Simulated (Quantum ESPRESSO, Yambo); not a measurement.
An input for Yambo 5.3.0 (SnSeS (1T monolayer (Janus))):

```
optics
bss
bse
em1s
dipoles
rim_cut
rim_w
RandQpts= 3000000
RandGvec= 100 RL
CUTGeo= "slab z"
RandGvecW= 9 RL
Chimod= "HARTREE"
BSKmod= "SEX"
BSEmod= "resonant"
BSSmod= "d"
BSENGexx= 30 Ry
BSENGBlk= 6 Ry
% BSEQptR
 1 | 1 |
%
% BSEBands
 22 | 28 |
%
% BEnRange
 0 | 6 | eV
%
% BDmRange
 0.1 | 0.1 | eV
%
BEnSteps= 121
% BLongDir
 1 | 0 | 0 |
%
% BndsRnXs
 1 | 61 |
%
NGsBlkXs= 6 Ry
% LongDrXs
 1 | 1 | 0 |
%
% KfnQP_E
 1.312 | 1.0 | 1.0 |
%
WRbsWF
```

```sh
OMP_NUM_THREADS=1 mpirun -n 8 yambo -F bse2.in -J bse2 -C bse2 > bse2.log
```

The stored states that it reads are on a 6×6×1 mesh. The cell holds 3 atoms: 1 Sn, 1 S and 1 Se. Its edges and angles: a = 3.789 Å, b = 3.789 Å, c = 15.000 Å, α = 90.0°, β = 90.0°, γ = 120.0°. Vacuum lies along c.

Q: Estimate wall time and host memory on 8 MPI ranks of Arm Neoverse V1, shared host.

It took 56 s; on shared hardware allow 28 s to 1.9 min. Peak host memory was 4.3 GiB.

The matrix is small, so building the kernel's matrix elements and any screening outweighs its diagonalisation.

[Paths, hosts, dates, memory and timing lines, banners, echoed tables and standing remarks are left out of the program output.]

[Logs are printed without paths, hosts, clocks, repeated set-up lines and the standing remarks that a program may print on its own settings, such as how far it seeks lower states.]

[Runs of the session that timed out or met a known fault of the program may be left out.]

[Hosts, paths, dates, database ids (printed as entryN), source tags and the programs' standing remarks are cut or masked in the printed files.]

[This study's Quantum ESPRESSO runs used version 7.5.]
